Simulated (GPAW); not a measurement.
# The basis that the transmission of graphene, current along armchair, 3 cells wide; a Co atom over a ring needs

How well does graphene, current along armchair, 3 cells wide; a Co atom over a ring conduct at low bias, and how far do basis and functional move the answer?

Calculated with GPAW 26.7.0; GPAW LCAO, PAW setups; Landauer transmission from Green's functions with principal layers (ASE), zero bias.

## 1. The structure

The cell holds 97 atoms: 96 C and 1 Co. Its edges and angles: a = 7.380 Å, b = 12.000 Å, c = 34.087 Å, α = 90.0°, β = 90.0°, γ = 90.0°. Regions: left lead, 36 atoms (36 C); channel, 25 atoms (24 C and 1 Co); right lead, 36 atoms (36 C). Vacuum lies along b. The structure is stacked along c, and the current runs across the ab planes.

## 2. Single-zeta polarised basis

The second zeta is dropped, the polarisation orbitals stay.

File run.py:

```python
import json
import numpy as np
from ase import Atoms
from ase.transport.calculators import TransportCalculator
from gpaw import GPAW, FermiDirac
from gpaw.lcao.tools import get_lcao_hamiltonian
from scipy.linalg import eigh

# The junction with lead layers at both ends, along the third cell vector
device = Atoms(
    ['C', 'C', 'C', 'C', 'C', 'C', 'C', 'C', 'C', 'C', 'C', 'C', 'C', 'C', 'C', 'C', 'C', 'C', 'C', 'C', 'C', 'C', 'C', 'C', 'C', 'C', 'C', 'C', 'C', 'C', 'C', 'C', 'C', 'C', 'C', 'C', 'C', 'C', 'C', 'C', 'C', 'C', 'C', 'C', 'C', 'Co', 'C', 'C', 'C', 'C', 'C', 'C', 'C', 'C', 'C', 'C', 'C', 'C', 'C', 'C', 'C', 'C', 'C', 'C', 'C', 'C', 'C', 'C', 'C', 'C', 'C', 'C', 'C', 'C', 'C', 'C', 'C', 'C', 'C', 'C', 'C', 'C', 'C', 'C', 'C', 'C', 'C', 'C', 'C', 'C', 'C', 'C', 'C', 'C', 'C', 'C', 'C'],
    positions=[
        [0.00000, 6.00000, 0.35514],
        [2.46000, 6.00000, 0.35514],
        [4.92000, 6.00000, 0.35514],
        [0.00000, 6.00000, 1.77528],
        [2.46000, 6.00000, 1.77528],
        [4.92000, 6.00000, 1.77528],
        [1.23000, 6.00000, 2.48556],
        [3.69000, 6.00000, 2.48556],
        [6.15000, 6.00000, 2.48556],
        [1.23000, 6.00000, 3.90570],
        [3.69000, 6.00000, 3.90570],
        [6.15000, 6.00000, 3.90570],
        [0.00000, 6.00000, 4.61599],
        [2.46000, 6.00000, 4.61599],
        [4.92000, 6.00000, 4.61599],
        [0.00000, 6.00000, 6.03613],
        [2.46000, 6.00000, 6.03613],
        [4.92000, 6.00000, 6.03613],
        [1.23000, 6.00000, 6.74641],
        [3.69000, 6.00000, 6.74641],
        [6.15000, 6.00000, 6.74641],
        [1.23000, 6.00000, 8.16655],
        [3.69000, 6.00000, 8.16655],
        [6.15000, 6.00000, 8.16655],
        [0.00000, 6.00000, 8.87683],
        [2.46000, 6.00000, 8.87683],
        [4.92000, 6.00000, 8.87683],
        [0.00000, 6.00000, 10.29697],
        [2.46000, 6.00000, 10.29697],
        [4.92000, 6.00000, 10.29697],
[... 61 atom lines left out ...]
        [1.23000, 6.00000, 32.31148],
        [3.69000, 6.00000, 32.31148],
        [6.15000, 6.00000, 32.31148],
        [1.23000, 6.00000, 33.73162],
        [3.69000, 6.00000, 33.73162],
        [6.15000, 6.00000, 33.73162]],
    cell=[[7.38, 0.0, 0.0], [0.0, 12.0, 0.0], [0.0, 0.0, 34.08676]],
    pbc=True,
    magmoms=[0.0, 0.0, 0.0, 0.0, 0.0, 0.0, 0.0, 0.0, 0.0, 0.0, 0.0, 0.0, 0.0, 0.0, 0.0, 0.0, 0.0, 0.0, 0.0, 0.0, 0.0, 0.0, 0.0, 0.0, 0.0, 0.0, 0.0, 0.0, 0.0, 0.0, 0.0, 0.0, 0.0, 0.0, 0.0, 0.0, 0.0, 0.0, 0.0, 0.0, 0.0, 0.0, 0.0, 0.0, 0.5, 2.0, 0.0, 0.0, 0.0, 0.0, 0.0, 0.0, 0.0, 0.0, 0.0, 0.5, 0.0, 0.5, 0.0, 0.5, 0.0, 0.0, 0.0, 0.0, 0.0, 0.0, 0.0, 0.0, 0.0, 0.0, 0.0, 0.0, 0.0, 0.0, 0.0, 0.0, 0.0, 0.0, 0.0, 0.0, 0.0, 0.0, 0.0, 0.0, 0.0, 0.0, 0.0, 0.0, 0.0, 0.0, 0.0, 0.0, 0.0, 0.0, 0.0, 0.0, 0.0])

# One principal layer of the lead: the first 24 atoms of the device
lead = Atoms(
    ['C', 'C', 'C', 'C', 'C', 'C', 'C', 'C', 'C', 'C', 'C', 'C', 'C', 'C', 'C', 'C', 'C', 'C', 'C', 'C', 'C', 'C', 'C', 'C'],
    positions=[
        [0.00000, 6.00000, 0.35514],
        [2.46000, 6.00000, 0.35514],
        [4.92000, 6.00000, 0.35514],
        [0.00000, 6.00000, 1.77528],
        [2.46000, 6.00000, 1.77528],
        [4.92000, 6.00000, 1.77528],
        [1.23000, 6.00000, 2.48556],
        [3.69000, 6.00000, 2.48556],
        [6.15000, 6.00000, 2.48556],
        [1.23000, 6.00000, 3.90570],
        [3.69000, 6.00000, 3.90570],
        [6.15000, 6.00000, 3.90570],
        [0.00000, 6.00000, 4.61599],
        [2.46000, 6.00000, 4.61599],
        [4.92000, 6.00000, 4.61599],
        [0.00000, 6.00000, 6.03613],
        [2.46000, 6.00000, 6.03613],
        [4.92000, 6.00000, 6.03613],
        [1.23000, 6.00000, 6.74641],
        [3.69000, 6.00000, 6.74641],
        [6.15000, 6.00000, 6.74641],
        [1.23000, 6.00000, 8.16655],
        [3.69000, 6.00000, 8.16655],
        [6.15000, 6.00000, 8.16655]],
    cell=[[7.38, 0.0, 0.0], [0.0, 12.0, 0.0], [0.0, 0.0, 8.52169]],
    pbc=True,
    magmoms=[0.0, 0.0, 0.0, 0.0, 0.0, 0.0, 0.0, 0.0, 0.0, 0.0, 0.0, 0.0, 0.0, 0.0, 0.0, 0.0, 0.0, 0.0, 0.0, 0.0, 0.0, 0.0, 0.0, 0.0])

settings = dict(mode='lcao', basis='szp(dzp)', xc='PBE', h=0.18,
                occupations=FermiDirac(0.1), maxiter=250,
                mixer=dict(beta=0.05, nmaxold=8, weight=100.0),
                convergence=dict(density=0.0001))
energies = np.arange(-1.5, 1.5 + 1e-9, 0.075)
eta = 0.001
n1, n2 = 15, 1
# k and -k transmit alike, so half of the mesh across the current serves
mesh = [(i, j) for i in range(n1) for j in range(n2) if (i, j) <= (-i % n1, -j % n2)]
weights = np.array([1 if (i, j) == (-i % n1, -j % n2) else 2 for i, j in mesh]) / (n1 * n2)

# [... helper functions left out ...]
fermi_lead = ground_state(lead, (6, 1, 8), 'lead.txt')
fermi_device = ground_state(device, (6, 1, 2), 'device.txt')
# [... loop over the mesh left out, but for ...]
        # Shift the lead onto the potential of the device's first layer
        shift = ((H[:, 0, 0] - H0[:, 0, 0]) / S0[0, 0]).real.mean()
# [...]
kT = 8.617333e-5 * 300
bias = [0.1, 0.2, 0.5, 1.0, 1.5, 2.0]
# [... integrals and printing left out ...]
```

Run with:

```
$ OMP_NUM_THREADS=1 OPENBLAS_NUM_THREADS=1 python run.py
```

The program printed:

```text
basis functions: device 873, principal layer 216
Fermi level: lead -3.4813 eV, device -2.7320 eV; lead shifted by -0.1749 eV
largest coupling past the next layer 5.24e-15 eV, largest misfit of the first layer 0.157 eV
  E-E_F (eV)   T up        T down      channels up  channels down
    -1.500    9.9978e-01  2.1778e-01    1.3333    1.3333
    -1.425    9.8008e-01  1.7354e-01    1.2000    1.2000
    -1.350    8.9835e-01  1.3731e-01    1.0667    1.0667
    -1.275    7.8351e-01  1.0809e-01    1.0667    1.0667
    -1.200    7.2188e-01  8.6071e-02    0.9333    0.9333
    -1.125    6.5337e-01  7.1539e-02    0.8000    0.8000
    -1.050    5.6221e-01  7.3441e-02    0.8000    0.8000
    -0.975    4.8103e-01  7.0478e-02    0.8000    0.8000
    -0.900    4.2821e-01  5.8283e-02    0.6667    0.6667
    -0.825    3.7634e-01  4.5124e-02    0.6667    0.6667
    -0.750    3.2160e-01  3.7597e-02    0.5333    0.5333
    -0.675    2.7670e-01  3.5651e-02    0.4000    0.4000
    -0.600    2.3195e-01  3.2735e-02    0.4000    0.4000
    -0.525    1.7950e-01  2.6454e-02    0.4000    0.4000
    -0.450    1.2998e-01  1.7992e-02    0.1333    0.1333
    -0.375    1.2996e-01  1.9423e-02    0.1333    0.1333
[...]
0.975    1.0132e+00  7.4588e-01    1.0667    1.0667
     1.050    1.1116e+00  8.2813e-01    1.2000    1.2000
     1.125    1.1469e+00  7.1834e-01    1.2000    1.2000
     1.200    1.3686e+00  1.0011e+00    1.4667    1.4667
     1.275    1.3724e+00  1.1931e+00    1.6000    1.6000
     1.350    1.5207e+00  1.3034e+00    1.6000    1.6000
     1.425    1.6272e+00  1.4876e+00    1.7333    1.7333
     1.500    1.8696e+00  1.6582e+00    2.1333    2.1333
conductance at 300 K: 0.076755 G0 a cell; thermopower -6.028 uV/K
current from the zero-bias T(E) at 0.1 V: 0.5996 uA
current from the zero-bias T(E) at 0.2 V: 1.2446 uA
current from the zero-bias T(E) at 0.5 V: 3.9727 uA
current from the zero-bias T(E) at 1.0 V: 10.404 uA
current from the zero-bias T(E) at 1.5 V: 20.751 uA
current from the zero-bias T(E) at 2.0 V: 40.367 uA
```

Wall time 39 min (1 thread of Arm Neoverse V2, shared host); peak memory 3.8 GiB.

This step gave:

```
conductance                                    : 0.07675 G₀
largest coupling past the next principal layer : 5.24e-15 eV
largest misfit of the first principal layer    : 0.1569 eV
shift that aligns the lead                     : -0.1749 eV
basis functions of the junction                : 873
basis functions of a principal layer           : 216
transmission at the Fermi level, spin up       : 0.1334
lead channels, spin up                         : 0.1333
transmission at the Fermi level, spin down     : 0.01940
lead channels, spin down                       : 0.1333
```

Each spin. The transmission, zone mean by energy, zero at the Fermi level:

| energy (eV) | T, spin up | T, spin down |
| --- | --- | --- |
| -1.50 | 1.000 | 0.218 |
| -1.43 | 0.980 | 0.174 |
| -1.27 | 0.784 | 0.108 |
| -1.20 | 0.722 | 0.0861 |
| -1.05 | 0.562 | 0.0734 |
| -0.97 | 0.481 | 0.0705 |
| -0.90 | 0.428 | 0.0583 |
| -0.75 | 0.322 | 0.0376 |
| -0.68 | 0.277 | 0.0357 |
| -0.60 | 0.232 | 0.0327 |
| -0.45 | 0.130 | 0.0180 |
| -0.38 | 0.130 | 0.0194 |
| -0.23 | 0.130 | 0.0214 |
| -0.15 | 0.130 | 0.0201 |
| -0.07 | 0.130 | 0.0202 |
| 0.00 | 0.133 | 0.0194 |
| 0.07 | 0.130 | 0.0181 |
| 0.15 | 0.251 | 0.0480 |
| 0.23 | 0.358 | 0.0559 |
| 0.38 | 0.394 | 0.0607 |
| 0.45 | 0.474 | 0.171 |
| 0.53 | 0.528 | 0.125 |
| 0.60 | 0.353 | 0.177 |
| 0.68 | 0.658 | 0.359 |
| 0.75 | 0.739 | 0.322 |
| 0.90 | 0.987 | 0.729 |
| 0.97 | 1.01 | 0.746 |
| 1.05 | 1.11 | 0.828 |
| 1.20 | 1.37 | 1.00 |
| 1.27 | 1.37 | 1.19 |
| 1.43 | 1.63 | 1.49 |
| 1.50 | 1.87 | 1.66 |

Crossings of the lead's bands, unfolded to its shortest repeat. Open channels, zone mean against energy, zero at the Fermi level:

| energy (eV) | channels, spin up | channels, spin down |
| --- | --- | --- |
| -1.50 | 1.33 | 1.33 |
| -1.43 | 1.2 | 1.2 |
| -1.27 | 1.07 | 1.07 |
| -1.20 | 0.933 | 0.933 |
| -1.05 | 0.8 | 0.8 |
| -0.97 | 0.8 | 0.8 |
| -0.90 | 0.667 | 0.667 |
| -0.75 | 0.533 | 0.533 |
| -0.68 | 0.4 | 0.4 |
| -0.60 | 0.4 | 0.4 |
| -0.45 | 0.133 | 0.133 |
| -0.38 | 0.133 | 0.133 |
| -0.23 | 0.133 | 0.133 |
| -0.15 | 0.133 | 0.133 |
| -0.07 | 0.133 | 0.133 |
| 0.00 | 0.133 | 0.133 |
| 0.07 | 0.133 | 0.133 |
| 0.15 | 0.4 | 0.4 |
| 0.23 | 0.4 | 0.4 |
| 0.38 | 0.533 | 0.533 |
| 0.45 | 0.533 | 0.533 |
| 0.60 | 0.667 | 0.667 |
| 0.68 | 0.8 | 0.8 |
| 0.75 | 0.8 | 0.8 |
| 0.90 | 1.07 | 1.07 |
| 0.97 | 1.07 | 1.07 |
| 1.05 | 1.2 | 1.2 |
| 1.20 | 1.47 | 1.47 |
| 1.27 | 1.6 | 1.6 |
| 1.43 | 1.73 | 1.73 |
| 1.50 | 2.13 | 2.13 |

Not self-consistent under bias; the bias window is split evenly. Current through one cell, from the zero-bias transmission against bias:

| bias (V) | current through one cell, from the zero-bias transmission (μA) |
| --- | --- |
| 0.100 | 0.600 |
| 0.200 | 1.24 |
| 0.500 | 3.97 |
| 1.000 | 10.4 |
| 1.500 | 20.8 |
| 2.000 | 40.4 |

At the Fermi level; k in fractions of b1, b2. k resolved, by row:

| k1 | k2 | weight | t_up | t_dn |
| --- | --- | --- | --- | --- |
| 0 | 0 | 0.06667 | 1.948 | 0.2909 |
| 0.06667 | 0 | 0.1333 | 0.02656 | 1.60e-6 |
| 0.1333 | 0 | 0.1333 | 6.01e-8 | 1.38e-6 |
| 0.2 | 0 | 0.1333 | 1.80e-9 | 3.47e-8 |
| 0.2667 | 0 | 0.1333 | 1.64e-10 | 3.80e-10 |
| 0.3333 | 0 | 0.1333 | 2.79e-11 | 3.70e-11 |
| 0.4 | 0 | 0.1333 | 7.60e-12 | 9.52e-12 |
| 0.4667 | 0 | 0.1333 | 3.50e-12 | 5.07e-12 |

Site moment by element, in μB:

| element | atoms | mean | spread (r.m.s.) | least | largest |
| --- | --- | --- | --- | --- | --- |
| C | 96 | 0.00 | 0.00 | -0.01 | 0.00 |
| Co | 1 | 1.63 | 0.00 | 1.63 | 1.63 |

The atoms farthest from the mean of their element:

| atom | x, y, z (Å) | site moment (μB) |
| --- | --- | --- |
| C49 | 6.15, 6.00, 16.69 | -0.01 |
| C48 | 3.69, 6.00, 16.69 | -0.01 |
| C44 | 3.69, 6.00, 15.27 | 0.00 |
| C45 | 6.15, 6.00, 15.27 | 0.00 |
| C42 | 4.92, 6.00, 14.56 | 0.00 |
| C55 | 4.92, 6.00, 18.82 | 0.00 |
| C52 | 4.92, 6.00, 17.40 | 0.00 |
| C39 | 4.92, 6.00, 13.14 | 0.00 |

Couplings past the next layer reach 5.2e-15 eV, small enough to drop; the matrix elements of the cell's first layer differ from the bulk lead's by up to 0.16 eV. That layer keeps its own values in the calculation, and only beyond it is the lead taken as perfect.

## 3. GPAW, sz, basis sz(dzp)

The minimal basis is the cheapest rung: no second zeta and no polarisation.

run.py, as its differences from that of step 2:

```diff
@@ -85,3 +85,3 @@
 
-settings = dict(mode='lcao', basis='szp(dzp)', xc='PBE', h=0.18,
+settings = dict(mode='lcao', basis='sz(dzp)', xc='PBE', h=0.18,
                 occupations=FermiDirac(0.1), maxiter=250,
```

The program printed:

```text
basis functions: device 390, principal layer 96
Fermi level: lead -3.9717 eV, device -3.1280 eV; lead shifted by -0.1886 eV
largest coupling past the next layer 5.35e-15 eV, largest misfit of the first layer 0.191 eV
  E-E_F (eV)   T up        T down      channels up  channels down
    -1.500    8.9922e-01  1.5377e-01    1.2000    1.2000
    -1.425    7.8793e-01  1.2249e-01    1.0667    1.0667
    -1.350    7.2082e-01  9.6573e-02    1.0667    1.0667
    -1.275    6.4765e-01  1.0894e-01    1.0667    1.0667
    -1.200    5.6905e-01  6.2221e-02    0.9333    0.9333
    -1.125    4.9817e-01  5.6302e-02    0.8000    0.8000
    -1.050    4.3908e-01  5.4688e-02    0.8000    0.8000
    -0.975    3.9054e-01  4.5834e-02    0.6667    0.6667
    -0.900    3.4601e-01  3.9005e-02    0.6667    0.6667
    -0.825    3.0117e-01  3.5937e-02    0.5333    0.5333
    -0.750    2.5856e-01  3.4526e-02    0.4000    0.4000
    -0.675    2.2532e-01  3.4729e-02    0.4000    0.4000
    -0.600    1.9020e-01  3.2470e-02    0.4000    0.4000
    -0.525    1.5076e-01  2.7097e-02    0.4000    0.4000
    -0.450    1.3030e-01  2.4014e-02    0.1333    0.1333
    -0.375    1.3029e-01  2.6449e-02    0.1333    0.1333
[...]
0.975    1.0109e+00  6.1660e-01    1.0667    1.0667
     1.050    1.0265e+00  7.8034e-01    1.0667    1.0667
     1.125    1.1280e+00  9.9988e-01    1.2000    1.2000
     1.200    1.1608e+00  1.0805e+00    1.2000    1.2000
     1.275    1.3501e+00  1.2313e+00    1.4667    1.4667
     1.350    1.4154e+00  1.2960e+00    1.4667    1.4667
     1.425    1.4721e+00  1.4262e+00    1.6000    1.6000
     1.500    1.5489e+00  1.5007e+00    1.6000    1.6000
conductance at 300 K: 0.081716 G0 a cell; thermopower -7.617 uV/K
current from the zero-bias T(E) at 0.1 V: 0.64074 uA
current from the zero-bias T(E) at 0.2 V: 1.3445 uA
current from the zero-bias T(E) at 0.5 V: 4.366 uA
current from the zero-bias T(E) at 1.0 V: 10.597 uA
current from the zero-bias T(E) at 1.5 V: 20.1 uA
current from the zero-bias T(E) at 2.0 V: 37.103 uA
```

The job ended after 8.5 min (1 thread; peak memory 2.2 GiB).

Numbers from this step:

```
conductance                                    : 0.08172 G₀
largest coupling past the next principal layer : 5.35e-15 eV
largest misfit of the first principal layer    : 0.1912 eV
shift that aligns the lead                     : -0.1886 eV
basis functions of the junction                : 390
basis functions of a principal layer           : 96
transmission at the Fermi level, spin up       : 0.1304
transmission at the Fermi level, spin down     : 0.03017
```

Each spin. Transmission, zone mean against energy, zero at the Fermi level:

| energy (eV) | T, spin up | T, spin down |
| --- | --- | --- |
| -1.50 | 0.899 | 0.154 |
| -1.43 | 0.788 | 0.122 |
| -1.35 | 0.721 | 0.0966 |
| -1.27 | 0.648 | 0.109 |
| -1.20 | 0.569 | 0.0622 |
| -1.12 | 0.498 | 0.0563 |
| -1.05 | 0.439 | 0.0547 |
| -0.90 | 0.346 | 0.0390 |
| -0.82 | 0.301 | 0.0359 |
| -0.75 | 0.259 | 0.0345 |
| -0.68 | 0.225 | 0.0347 |
| -0.60 | 0.190 | 0.0325 |
| -0.53 | 0.151 | 0.0271 |
| -0.45 | 0.130 | 0.0240 |
| -0.38 | 0.130 | 0.0264 |
| -0.30 | 0.130 | 0.0285 |
| -0.23 | 0.130 | 0.0306 |
| -0.15 | 0.131 | 0.0298 |
| -0.07 | 0.130 | 0.0305 |
| 0.00 | 0.130 | 0.0302 |
| 0.07 | 0.130 | 0.0290 |
| 0.15 | 0.283 | 0.0799 |
| 0.23 | 0.366 | 0.0850 |
| 0.30 | 0.378 | 0.0738 |
| 0.38 | 0.376 | 0.0621 |
| 0.45 | 0.432 | 0.178 |
| 0.53 | 0.319 | 0.111 |
| 0.60 | 0.562 | 0.110 |
| 0.68 | 0.690 | 0.258 |
| 0.75 | 0.749 | 0.222 |
| 0.82 | 0.773 | 0.425 |
| 0.90 | 0.965 | 0.607 |
| 1.05 | 1.03 | 0.780 |
| 1.12 | 1.13 | 1.000 |
| 1.20 | 1.16 | 1.08 |
| 1.27 | 1.35 | 1.23 |
| 1.35 | 1.42 | 1.30 |
| 1.43 | 1.47 | 1.43 |
| 1.50 | 1.55 | 1.50 |

Crossings of the lead's bands, unfolded to its shortest repeat. Table of open channels, zone mean by energy, zero at the Fermi level:

| energy (eV) | channels, spin up | channels, spin down |
| --- | --- | --- |
| -1.50 | 1.2 | 1.2 |
| -1.35 | 1.07 | 1.07 |
| -1.20 | 0.933 | 0.933 |
| -1.05 | 0.8 | 0.8 |
| -0.90 | 0.667 | 0.667 |
| -0.75 | 0.4 | 0.4 |
| -0.68 | 0.4 | 0.4 |
| -0.53 | 0.4 | 0.4 |
| -0.38 | 0.133 | 0.133 |
| -0.23 | 0.133 | 0.133 |
| -0.07 | 0.133 | 0.133 |
| 0.00 | 0.133 | 0.133 |
| 0.07 | 0.133 | 0.133 |
| 0.23 | 0.4 | 0.4 |
| 0.38 | 0.4 | 0.4 |
| 0.53 | 0.667 | 0.667 |
| 0.68 | 0.8 | 0.8 |
| 0.75 | 0.8 | 0.8 |
| 0.90 | 1.07 | 1.07 |
| 1.05 | 1.07 | 1.07 |
| 1.20 | 1.2 | 1.2 |
| 1.35 | 1.47 | 1.47 |
| 1.50 | 1.6 | 1.6 |

Not self-consistent under bias; the bias window is split evenly. The current through one cell, from the zero-bias transmission by bias:

| bias (V) | current through one cell, from the zero-bias transmission (μA) |
| --- | --- |
| 0.100 | 0.641 |
| 0.200 | 1.34 |
| 0.500 | 4.37 |
| 1.000 | 10.6 |
| 1.500 | 20.1 |
| 2.000 | 37.1 |

At the Fermi level; k in fractions of b1, b2. k resolved, by row:

| k1 | k2 | weight | t_up | t_dn |
| --- | --- | --- | --- | --- |
| 0 | 0 | 0.06667 | 1.956 | 0.4526 |
| 0.06667 | 0 | 0.1333 | 4.99e-5 | 1.80e-6 |
| 0.1333 | 0 | 0.1333 | 1.09e-7 | 1.97e-6 |
| 0.2 | 0 | 0.1333 | 1.99e-9 | 1.40e-8 |
| 0.2667 | 0 | 0.1333 | 1.42e-10 | 2.45e-10 |
| 0.3333 | 0 | 0.1333 | 1.99e-11 | 2.19e-11 |
| 0.4 | 0 | 0.1333 | 4.55e-12 | 4.38e-12 |
| 0.4667 | 0 | 0.1333 | 1.80e-12 | 1.85e-12 |

Site moment by element, in μB:

| element | atoms | mean | spread (r.m.s.) | least | largest |
| --- | --- | --- | --- | --- | --- |
| C | 96 | 0.00 | 0.00 | -0.01 | 0.00 |
| Co | 1 | 1.75 | 0.00 | 1.75 | 1.75 |

The atoms farthest from the mean of their element:

| atom | x, y, z (Å) | site moment (μB) |
| --- | --- | --- |
| C49 | 6.15, 6.00, 16.69 | -0.01 |
| C48 | 3.69, 6.00, 16.69 | -0.01 |
| C44 | 3.69, 6.00, 15.27 | -0.01 |
| C45 | 6.15, 6.00, 15.27 | -0.01 |
| C42 | 4.92, 6.00, 14.56 | 0.00 |
| C52 | 4.92, 6.00, 17.40 | 0.00 |
| C59 | 1.23, 6.00, 20.95 | 0.00 |
| C56 | 1.23, 6.00, 19.53 | 0.00 |

At the Fermi level the transmission is 0.130 (T, spin up) and 0.0302 (T, spin down). The current reaches 37.1 μA at 2 V, 2.9 times what the ratio of current to bias at 0.1 V would give.

(Part 1 of 2 ends here.)

[Logs are printed without paths, hosts, clocks, repeated set-up lines and the standing remarks that a program may print on its own settings, such as how far it seeks lower states.]

[Hosts, paths, dates, database ids (printed as entryN), source tags and the programs' standing remarks are cut or masked in the printed files.]
